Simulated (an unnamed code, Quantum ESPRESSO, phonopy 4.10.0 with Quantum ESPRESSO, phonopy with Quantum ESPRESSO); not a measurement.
# ScH3 (Pm-3m): what a setting does to phonons from forces

Which setting is enough for the force constants of ScH3 (Pm-3m)?

Method: DFT LDA, plane waves, GBRV ultrasoft pseudopotentials (first level), in Quantum ESPRESSO 7.5.

The structure was built from a prototype and need not be the compound's stable phase.

## Step 1: Set-up

The structure is cubic, space group Pm-3m (No. 221). Conventional cell: a = 4.161 Å, b = 4.161 Å, c = 4.161 Å, α = 90.00°, β = 90.00°, γ = 90.00°. Nearest to Sc lie 6 H at 2.08 Å. H has 2 Sc at 2.08 Å nearest. Farther neighbours are not listed.

Structure file:

```cif
data_structure
_symmetry_space_group_name_H-M 'Pm-3m'
_symmetry_Int_Tables_number 221
_cell_length_a 4.1613
_cell_length_b 4.1613
_cell_length_c 4.1613
_cell_angle_alpha 90.000
_cell_angle_beta 90.000
_cell_angle_gamma 90.000
_cell_volume 72.06
loop_
_atom_site_label
_atom_site_type_symbol
_atom_site_symmetry_multiplicity
_atom_site_Wyckoff_symbol
_atom_site_fract_x
_atom_site_fract_y
_atom_site_fract_z
_atom_site_occupancy
Sc1 Sc 1 a 0.00000 0.00000 0.00000 1
H1 H 3 d 0.50000 0.00000 0.00000 1
```

## Step 2: A probe with smearing

A cheap run with smearing and empty bands tells whether the crystal has a gap, which sets the smearing width and the k meshes later on.

This step: DFT LDA, scalar-relativistic, plane waves, PAW; PAW set soft_1 (unnamed code).

Contents of input.yaml:

```yaml
crystal:
  lattice:
    - [4.1613, 0.0, 0.0]
    - [0.0, 4.1613, 0.0]
    - [0.0, 0.0, 4.1613]
  atoms:
    - { symbol: Sc, position: [0.0, 0.0, 0.0] }
    - { symbol: H, position: [0.5, 0.0, 0.0] }
    - { symbol: H, position: [0.0, 0.5, 0.0] }
    - { symbol: H, position: [0.0, 0.0, 0.5] }
kpoints:
  mp_grid: { grid: [4, 4, 4] }
hamiltonian:
  xc: lda
  pseudopotentials: { kind: paw, paw: { folder: soft_1 }, xc_functional: pbe }
scf:
  occupations: { method: gaussian, width: 0.1 }
output:
  forces: true
  stress: true
  eigenvalues: true
```

Started as:

```bash
$ dft run input.yaml --threads 2 --pin off --max-ram 5120MiB --backend cpu --events-out ev --progress --plain --runs-dir out
```

Numbers of over 12 decimals in the logs are rounded to 6 here.

What it wrote:

```text
Engine: dft, aarch64-unknown-linux-gnu
Pseudopotentials: kind: paw
Pseudopotential: Sc, paw, valence charge 11, recommended cutoff 420 eV (normal), soft_1/Sc.paw
Pseudopotential: H, paw, valence charge 1, recommended cutoff 420 eV (normal), soft_1/H.paw
Functional definition: SPW92
  exchange = slater_x
  correlation = pw_c
Crystal: 4 atoms, lattice volume = 72.059 Å³
Basis set: ecut = 420 eV, 1365 PW (Γ)
Bands: 11, of which v1, the nominal top of the filled ones, is band 7 counted from 1 (6 counted from 0)
Symmetry: 48 space group operations
Space group: Pm-3m (ITA 221), of the structure as read, at distance tolerance 4.2e-5 Å
k-points: 10 of 64
Non-local potential: Sc, projectors of the file, l = 0: 3, l = 1: 2, l = 2: 3, l = 3: 1
Non-local potential: H, projectors of the file, l = 0: 2, l = 1: 1
PAW form: soft (Blöchl's): semilocal exchange-correlation on the pseudo side does not see the compensation charge
[...]
E_smearing   = -0.000000  (= −TS)
  E_closure    = -0.000000  (closes the sum)
  Σ components = -2135.786542   (vs F -2135.786542, Δ=0.00e0)
--- Forces (eV/Å), atoms counted from 1 ---
  atom   1  Sc     0.00000000     0.00000000     0.00000000
  atom   2  H      0.00000000    -0.00000000    -0.00000000
  atom   3  H      0.00000000     0.00000000    -0.00000000
  atom   4  H      0.00000000    -0.00000000     0.00000000
  max |Σ_I F_I| component: 7.89e-31 eV/Å
--- Stress (GPa, compression-positive) ---
       -7.544752      -0.000000       0.000000
        0.000000      -7.544752       0.000000
        0.000000       0.000000      -7.544752
  P = ⅓ Tr σ = -7.5448 GPa (-75.448 kbar)
--- Band table (eV; the first three rows and the last of 10) ---
  k-point 0: bands = [... 3 lower, -28.5025, -4.5537, -2.2608, -2.2608, 2.1689, 2.1689, 2.1689, 6.2912]
  k-point 1: bands = [... 3 lower, -28.5020, -4.1461, -2.2095, -2.0921, 1.9741, 1.9741, 2.1822, 3.6360]
  k-point 2: bands = [... 3 lower, -28.5015, -3.6431, -2.1566, -1.9126, 1.8034, 1.8034, 2.1957, 2.2770]
  k-point 9: bands = [... 3 lower, -28.5239, -1.1457, -1.1457, -1.1457, 1.1752, 1.1752, 1.1752, 2.0736]
[key lines of the parts left out:]
SCF converged after 8 iterations
Free energy (F): -2135.786542 eV
Fermi energy:    -0.094686 eV
```

Wall time 0.55 s (2 threads of Arm Neoverse V1, shared host); peak memory 0.27 GiB.

Worked out from the results:

```yaml
pressure: -7.545 GPa
gap_on_the_k_mesh: 2.102 eV
volume_per_atom: 18.01 Å³
```

A gap of 2.1 eV opens on this mesh, so the crystal is taken as an insulator; the start stands at -7.5 GPa.

## Step 3: The level's own cell, Quantum ESPRESSO LDA

A level has its own equilibrium cell, which is sought here. Plane waves with GBRV ultrasoft potentials: the basis doesn't move with the atoms and converges with the cutoff.

This step: DFT LDA, plane waves, GBRV ultrasoft pseudopotentials (Quantum ESPRESSO 7.5).

Contents of relax.py:

```python
import os
import numpy as np
from ase.io import read, write
from ase.calculators.espresso import Espresso, EspressoProfile
from ase.constraints import FixSymmetry
from ase.optimize import BFGS
from ase.filters import FrechetCellFilter

def calculator(label):
    return Espresso(profile=EspressoProfile(command='mpirun -n 2 pw.x -nk 2', pseudo_dir=os.path.abspath('pseudo')), directory=label,
                    pseudopotentials={'Sc': 'Sc.upf', 'H': 'H.upf'}, kpts=(6, 6, 6),
                    input_data=dict(ecutwfc=54.0, ecutrho=324.0, occupations='smearing', smearing='gaussian', degauss=0.002, conv_thr=1e-10,
                                    mixing_beta=0.7, electron_maxstep=200, tprnfor=True, tstress=True))

atoms = read('POSCAR')
atoms.set_constraint(FixSymmetry(atoms, symprec=1e-3))
atoms.calc = calculator('relax')
opt = BFGS(FrechetCellFilter(atoms), trajectory='relax.traj')
if not opt.run(fmax=0.002, steps=80):
    raise RuntimeError('relaxation not converged')
print('cell', atoms.cell.cellpar().round(4), 'volume per atom', round(atoms.get_volume() / len(atoms), 4))
```

Contents of POSCAR:

```
Sc H 
 1.0000000000000000
     4.1612999999999998    0.0000000000000000    0.0000000000000000
     0.0000000000000000    4.1612999999999998    0.0000000000000000
     0.0000000000000000    0.0000000000000000    4.1612999999999998
 Sc  H  
   1   3
Direct
  0.0000000000000000  0.0000000000000000  0.0000000000000000
  0.5000000000000000  0.0000000000000000  0.0000000000000000
  0.0000000000000000  0.5000000000000000  0.0000000000000000
  0.0000000000000000  0.0000000000000000  0.5000000000000000
```

Started as:

```bash
$ python relax.py
```

What it wrote:

```text
[clock times left out]
Step          Energy          fmax
BFGS:    0    -1329.924997        0.850239
BFGS:    1    -1329.955475        0.825827
BFGS:    2    -1330.316550        0.362515
BFGS:    3    -1330.384233        0.084453
BFGS:    4    -1330.387824        0.005913
BFGS:    5    -1330.387835        0.000359
cell [ 3.8212  3.8212  3.8212 90.     90.     90.    ] volume per atom 13.9494
```

Step by step:

```
step  energy less that of the first step (eV)  volume (Å³)
   1                                   0.0000        72.06
   2                                  -0.0305        71.41
   3                                  -0.3916        61.46
   4                                  -0.4592        54.65
   5                                  -0.4628        55.88
   6                                  -0.4628        55.80
```

```
conventional cell, symmetrised  before  after   change
                         a (Å)   4.161  3.821   -8.2 %
                         b (Å)   4.161  3.821   -8.2 %
                         c (Å)   4.161  3.821   -8.2 %
              volume (Å³/atom)   18.01  13.95  -22.6 %
```

Final coordinates:

```xyz
4
Lattice="3.8212 0.0000 0.0000 0.0000 3.8212 0.0000 0.0000 0.0000 3.8212" Properties=species:S:1:pos:R:3 pbc="T T T"
Sc    0.0000    0.0000    0.0000
H     1.9106    0.0000    0.0000
H     0.0000    1.9106    0.0000
H     0.0000    0.0000    1.9106
```

Worked out from the results:

```
volume per atom : 13.95 Å³
```

The cutoff is raised for this step, since the stress converges more slowly than the forces and a low one would shrink the cell.

## Step 4: Forces on displaced atoms, shift 0.02 Å

At the zone centre all cells move alike, so single atoms of the unit cell are moved, by 0.02 Å along the few directions that symmetry leaves unlike.

Contents of forces.py:

```python
import os
import numpy as np
from ase.io import read, write
from ase.calculators.espresso import Espresso, EspressoProfile
from glob import glob

def calculator(label):
    return Espresso(profile=EspressoProfile(command='mpirun -n 2 pw.x -nk 2', pseudo_dir=os.path.abspath('pseudo')), directory=label,
                    pseudopotentials={'Sc': 'Sc.upf', 'H': 'H.upf'}, kpts=(6, 6, 6),
                    input_data=dict(ecutwfc=40.0, ecutrho=240.0, occupations='smearing', smearing='gaussian', degauss=0.002, conv_thr=1e-10,
                                    mixing_beta=0.7, electron_maxstep=200, tprnfor=True, tstress=False))

forces = []
for name in sorted(glob('POSCAR-*')):
    atoms = read(name, format='vasp')
    atoms.calc = calculator(name.replace('POSCAR', 'disp'))
    forces.append(atoms.get_forces())
    print(name, 'energy', round(atoms.get_potential_energy(), 6), 'eV  largest force', round(float(abs(forces[-1]).max()), 5), 'eV/A', flush=True)
np.save('forces.npy', np.array(forces))
```

Contents of POSCAR:

```
Sc H 
 1.0000000000000000
     3.8212482999999993    0.0000000000000000    0.0000000000000000
     0.0000000000000000    3.8212482999999993    0.0000000000000000
     0.0000000000000000    0.0000000000000000    3.8212482999999993
 Sc  H  
   1   3
Direct
  0.0000000000000000  0.0000000000000000  0.0000000000000000
  0.5000000000000000  0.0000000000000000  0.0000000000000000
  0.0000000000000000  0.5000000000000000  0.0000000000000000
  0.0000000000000000  0.0000000000000000  0.5000000000000000
```

Contents of displace.py:

```python
import phonopy
from phonopy.interface.calculator import read_crystal_structure, write_supercells_with_displacements

cell, info = read_crystal_structure('POSCAR', interface_mode='vasp')
ph = phonopy.Phonopy(cell, supercell_matrix=[1, 1, 1], primitive_matrix='P')
ph.generate_displacements(distance=0.02)
write_supercells_with_displacements('vasp', ph.supercell, ph.supercells_with_displacements)
ph.save('phonopy_disp.yaml')
print(len(ph.supercells_with_displacements), 'displaced supercells of', len(ph.supercell), 'atoms')
```

Started as:

```bash
$ python displace.py
$ python forces.py
```

What it wrote:

```text
POSCAR-001 energy -1330.382922 eV  largest force 0.19239 eV/A
POSCAR-002 energy -1330.383744 eV  largest force 0.13596 eV/A
```

The largest force components lie between 0.14 and 0.19 eV/Å. The forces are taken at 40 Ry, well under the cutoff of the relaxation, so they carry a larger basis error.

## Step 5: From forces to phonons, shift 0.02 Å

Forces over shifts give the constants, symmetry fills in the rest, and the drift of the forces is removed so that the acoustic modes vanish at Γ.

Contents of phonons.py:

```python
import numpy as np
import phonopy

ph = phonopy.load('phonopy_disp.yaml', produce_fc=False, is_nac=False)
f = np.load('forces.npy')
ph.forces = f - f.mean(axis=1, keepdims=True)
ph.produce_force_constants()
ph.symmetrize_force_constants()
ph.run_qpoints([[0, 0, 0]])
print('THz', np.round(ph.qpoints.frequencies[0], 3))
ph.set_irreps([0, 0, 0], degeneracy_tolerance=0.05)
ph.show_irreps()
```

Started as:

```bash
$ python phonons.py
```

What it wrote:

```text
THz [-10.44  -10.44  -10.44   -9.605  -9.605  -9.605  -0.      0.      0.
  48.64   48.64   48.64 ]

-------------------------------
  Irreducible representations
-------------------------------
q-point: [0. 0. 0.]
Point group: m-3m
Point group at q-point: m-3m

Original rotation matrices:

     1         2         3         4         5         6
 --------  --------  --------  --------  --------  --------
  1  0  0  -1  0  0   0 -1  0   0  1  0  -1  0  0   1  0  0
  0  1  0   0 -1  0   1  0  0  -1  0  0   0 -1  0   0  1  0
  0  0  1   0  0 -1   0  0  1   0  0 -1   0  0  1   0  0 -1

     7         8         9        10        11        12
 --------  --------  --------  --------  --------  --------
  0  1  0   0 -1  0   1  0  0  -1  0  0   0 -1  0   0  1  0
 -1  0  0   1  0  0   0 -1  0   0  1  0  -1  0  0   1  0  0
  0  0  1   0  0 -1   0  0 -1   0  0  1   0  0 -1   0  0  1

    13        14        15        16        17        18
 --------  --------  --------  --------  --------  --------
 -1  0  0   1  0  0   0  1  0   0 -1  0   0  0  1   0  0 -1
  0  1  0   0 -1  0   1  0  0  -1  0  0   1  0  0  -1  0  0
  0  0 -1   0  0  1   0  0 -1   0  0  1   0  1  0   0 -1  0

    19        20        21        22        23        24
 --------  --------  --------  --------  --------  --------
  0  0  1   0  0 -1   0  0  1   0  0 -1   0  0  1   0  0 -1
  0 -1  0   0  1  0  -1  0  0   1  0  0   0  1  0   0 -1  0
  1  0  0  -1  0  0   0 -1  0   0  1  0  -1  0  0   1  0  0

    25        26        27        28        29        30
 --------  --------  --------  --------  --------  --------
  0  0 -1   0  0  1   0  0 -1   0  0  1   0  0 -1   0  0  1
  1  0  0  -1  0  0   0 -1  0   0  1  0  -1  0  0   1  0  0
  0 -1  0   0  1  0  -1  0  0   1  0  0   0  1  0   0 -1  0

    31        32        33        34        35        36
 --------  --------  --------  --------  --------  --------
  0  0 -1   0  0  1   0  1  0   0 -1  0   1  0  0  -1  0  0
[...]
37        38        39        40        41        42
 --------  --------  --------  --------  --------  --------
[...]
43        44        45        46        47        48
 --------  --------  --------  --------  --------  --------
[...]
Transformation matrix:

 1.000  0.000  0.000
 0.000  1.000  0.000
 0.000  0.000  1.000

Rotation matrices after transformation matrix:

     E         i        C4        S4       C4^2       sgh
 --------  --------  --------  --------  --------  --------
[...]
C4        S4       C4^2       sgh       C2        sgd
 --------  --------  --------  --------  --------  --------
[...]
C4^2       sgh       C2        sgd       C3        S6
 --------  --------  --------  --------  --------  --------
[...]
C2        sgd       C3        S6        C4        S4
 --------  --------  --------  --------  --------  --------
[...]
C3        S6        C2        sgd       C3        S6
 --------  --------  --------  --------  --------  --------
[...]
C4        S4        C3        S6        C4        S4
 --------  --------  --------  --------  --------  --------
[...]
0  1  0   0 -1  0   0  0  1   0  0 -1   0  0  1   0  0 -1
  1  0  0  -1  0  0   1  0  0  -1  0  0   0 -1  0   0  1  0

    C3        S6        C2        sgd       C3        S6
 --------  --------  --------  --------  --------  --------
  0 -1  0   0  1  0  -1  0  0   1  0  0   0 -1  0   0  1  0
  0  0  1   0  0 -1   0  0  1   0  0 -1   0  0 -1   0  0  1
 -1  0  0   1  0  0   0  1  0   0 -1  0   1  0  0  -1  0  0

    C2        sgd       C3        S6        C4        S4
 --------  --------  --------  --------  --------  --------
 -1  0  0   1  0  0   0  1  0   0 -1  0   1  0  0  -1  0  0
  0  0 -1   0  0  1   0  0 -1   0  0  1   0  0 -1   0  0  1
  0 -1  0   0  1  0  -1  0  0   1  0  0   0  1  0   0 -1  0

Character table:

  1 ( -10.440): T2u
    ( 3,   0.0) ( 3, 180.0) ( 1, 180.0) ( 1,   0.0) ( 1, 180.0) ( 1,   0.0)
    ( 1, 180.0) ( 1,   0.0) ( 1, 180.0) ( 1,   0.0) ( 1,   0.0) ( 1, 180.0)
    ( 1, 180.0) ( 1,   0.0) ( 1,   0.0) ( 1, 180.0) ( 0,   0.0) ( 0,   0.0)
    ( 1,   0.0) ( 1, 180.0) ( 0,   0.0) ( 0,   0.0) ( 1, 180.0) ( 1,   0.0)
    ( 0,   0.0) ( 0,   0.0) ( 1,   0.0) ( 1, 180.0) ( 0,   0.0) ( 0,   0.0)
    ( 1, 180.0) ( 1,   0.0) ( 0,   0.0) ( 0,   0.0) ( 1, 180.0) ( 1,   0.0)
    ( 0,   0.0) ( 0,   0.0) ( 1,   0.0) ( 1, 180.0) ( 0,   0.0) ( 0,   0.0)
    ( 1,   0.0) ( 1, 180.0) ( 0,   0.0) ( 0,   0.0) ( 1, 180.0) ( 1,   0.0)

  4 (  -9.605): T1u
    ( 3,   0.0) ( 3, 180.0) ( 1,   0.0) ( 1, 180.0) ( 1, 180.0) ( 1,   0.0)
    ( 1,   0.0) ( 1, 180.0) ( 1, 180.0) ( 1,   0.0) ( 1, 180.0) ( 1,   0.0)
    ( 1, 180.0) ( 1,   0.0) ( 1, 180.0) ( 1,   0.0) ( 0,   0.0) ( 0,   0.0)
    ( 1, 180.0) ( 1,   0.0) ( 0,   0.0) ( 0,   0.0) ( 1,   0.0) ( 1, 180.0)
    ( 0,   0.0) ( 0,   0.0) ( 1, 180.0) ( 1,   0.0) ( 0,   0.0) ( 0,   0.0)
    ( 1,   0.0) ( 1, 180.0) ( 0,   0.0) ( 0,   0.0) ( 1,   0.0) ( 1, 180.0)
    ( 0,   0.0) ( 0,   0.0) ( 1, 180.0) ( 1,   0.0) ( 0,   0.0) ( 0,   0.0)
    ( 1, 180.0) ( 1,   0.0) ( 0,   0.0) ( 0,   0.0) ( 1,   0.0) ( 1, 180.0)

  7 (  -0.000): T1u
[...]
10 (  48.640): T1u
    ( 3,   0.0) ( 3, 180.0) ( 1,   0.0) ( 1, 180.0) ( 1, 180.0) ( 1,   0.0)
    ( 1,   0.0) ( 1, 180.0) ( 1, 180.0) ( 1,   0.0) ( 1, 180.0) ( 1,   0.0)
    ( 1, 180.0) ( 1,   0.0) ( 1, 180.0) ( 1,   0.0) ( 0,   0.0) ( 0,   0.0)
    ( 1, 180.0) ( 1,   0.0) ( 0,   0.0) ( 0,   0.0) ( 1,   0.0) ( 1, 180.0)
    ( 0,   0.0) ( 0,   0.0) ( 1, 180.0) ( 1,   0.0) ( 0,   0.0) ( 0,   0.0)
    ( 1,   0.0) ( 1, 180.0) ( 0,   0.0) ( 0,   0.0) ( 1,   0.0) ( 1, 180.0)
    ( 0,   0.0) ( 0,   0.0) ( 1, 180.0) ( 1,   0.0) ( 0,   0.0) ( 0,   0.0)
    ( 1, 180.0) ( 1,   0.0) ( 0,   0.0) ( 0,   0.0) ( 1,   0.0) ( 1, 180.0)
```

Worked out from the results:

```
highest optical zone-centre mode (no LO-TO term) : 1622 cm⁻¹
lowest optical zone-centre mode                  : -348.2 cm⁻¹
```

No LO-TO term; unit eigenvectors of the mass-weighted matrix. Modes at Γ, with each element's share of the kinetic energy (negative means imaginary):

```
mode  frequency (cm⁻¹)  symmetry  Sc %  H %
   1            -348.2       T2u     0  100
   2            -348.2       T2u     0  100
   3            -348.2       T2u     0  100
   4            -320.4       T1u     4   96
   5            -320.4       T1u     4   96
   6            -320.4       T1u     4   96
   7               0.0       T1u    94    6
   8               0.0       T1u    94    6
   9               0.0       T1u    94    6
  10            1622.5       T1u     2   98
  11            1622.5       T1u     2   98
  12            1622.5       T1u     2   98
```

Displacements in mode 1 (-348.2 cm⁻¹), the largest set to 1:
```
Sc1  0.00  0.00  0.00
H2   0.00  0.19 -0.20
H3   1.00  0.00  0.20
H4  -1.00 -0.19  0.00
```

Displacements in mode 10 (1622.5 cm⁻¹), the largest set to 1:
```
Sc1 -0.02  0.00  0.00
H2   1.00  0.00  0.00
H3   0.00  0.00  0.00
H4   0.00  0.00  0.00
```

The lowest optical mode at Γ is imaginary, 348i cm⁻¹.

## Step 6: Forces on displaced atoms, shift 0.001 Å

A small shift can drown in the noise of the forces and a large one picks up anharmonic terms, so the shift is scanned.

forces.py is that of step 4.

POSCAR is that of step 4.

displace.py: that of step 4 with these lines changed.

```diff
@@ -5,3 +5,3 @@
 ph = phonopy.Phonopy(cell, supercell_matrix=[1, 1, 1], primitive_matrix='P')
-ph.generate_displacements(distance=0.02)
+ph.generate_displacements(distance=0.001)
 write_supercells_with_displacements('vasp', ph.supercell, ph.supercells_with_displacements)
```

Started as:

```bash
$ python displace.py
$ python forces.py
```

What it wrote:

```text
POSCAR-001 energy -1330.384644 eV  largest force 0.0096 eV/A
POSCAR-002 energy -1330.384646 eV  largest force 0.00677 eV/A
```

The largest force components lie between 0.0068 and 0.0096 eV/Å.

## Step 7: From forces to phonons, shift 0.001 Å

phonons.py is that of step 5.

Started as:

```bash
$ python phonons.py
```

What it wrote:

```text
THz [-10.431 -10.431 -10.431  -9.431  -9.431  -9.431  -0.     -0.      0.
  48.574  48.574  48.574]

-------------------------------
  Irreducible representations
-------------------------------
q-point: [0. 0. 0.]
Point group: m-3m
Point group at q-point: m-3m

Original rotation matrices:

     1         2         3         4         5         6
 --------  --------  --------  --------  --------  --------
  1  0  0  -1  0  0   0 -1  0   0  1  0  -1  0  0   1  0  0
  0  1  0   0 -1  0   1  0  0  -1  0  0   0 -1  0   0  1  0
  0  0  1   0  0 -1   0  0  1   0  0 -1   0  0  1   0  0 -1

     7         8         9        10        11        12
 --------  --------  --------  --------  --------  --------
[...]
13        14        15        16        17        18
 --------  --------  --------  --------  --------  --------
[...]
37        38        39        40        41        42
[...]
43        44        45        46        47        48
[...]
Transformation matrix:

 1.000  0.000  0.000
 0.000  1.000  0.000
[...]
C4^2       sgh       C2        sgd       C3        S6
[...]
C2        sgd       C3        S6        C4        S4
[...]
C3        S6        C2        sgd       C3        S6
[...]
C4        S4        C3        S6        C4        S4
[...]
C3        S6        C2        sgd       C3        S6
 --------  --------  --------  --------  --------  --------
[...]
C2        sgd       C3        S6        C4        S4
 --------  --------  --------  --------  --------  --------
[...]
0  0 -1   0  0  1   0  0 -1   0  0  1   0  0 -1   0  0  1
  0 -1  0   0  1  0  -1  0  0   1  0  0   0  1  0   0 -1  0

Character table:

  1 ( -10.431): T2u
    ( 3,   0.0) ( 3, 180.0) ( 1, 180.0) ( 1,   0.0) ( 1, 180.0) ( 1,   0.0)
    ( 1, 180.0) ( 1,   0.0) ( 1, 180.0) ( 1,   0.0) ( 1,   0.0) ( 1, 180.0)
    ( 1, 180.0) ( 1,   0.0) ( 1,   0.0) ( 1, 180.0) ( 0,   0.0) ( 0,   0.0)
[...]
4 (  -9.431): T1u
[...]
7 (  -0.000): T1u
[...]
10 (  48.574): T1u
[...]
( 0,   0.0) ( 0,   0.0) ( 1, 180.0) ( 1,   0.0) ( 0,   0.0) ( 0,   0.0)
    ( 1, 180.0) ( 1,   0.0) ( 0,   0.0) ( 0,   0.0) ( 1,   0.0) ( 1, 180.0)
```

The highest optical mode goes from 1622.5 cm⁻¹ in the first run to 1620.2 cm⁻¹ in the same cell.

[end of part 1 of 3]

[Host names and launcher messages were left out of these logs when they were recorded.]

[Logs are printed without paths, hosts, clocks, repeated set-up lines and the standing remarks that a program may print on its own settings, such as how far it seeks lower states.]

[Hosts, paths, dates, database ids (printed as entryN), source tags and the programs' standing remarks are cut or masked in the printed files.]
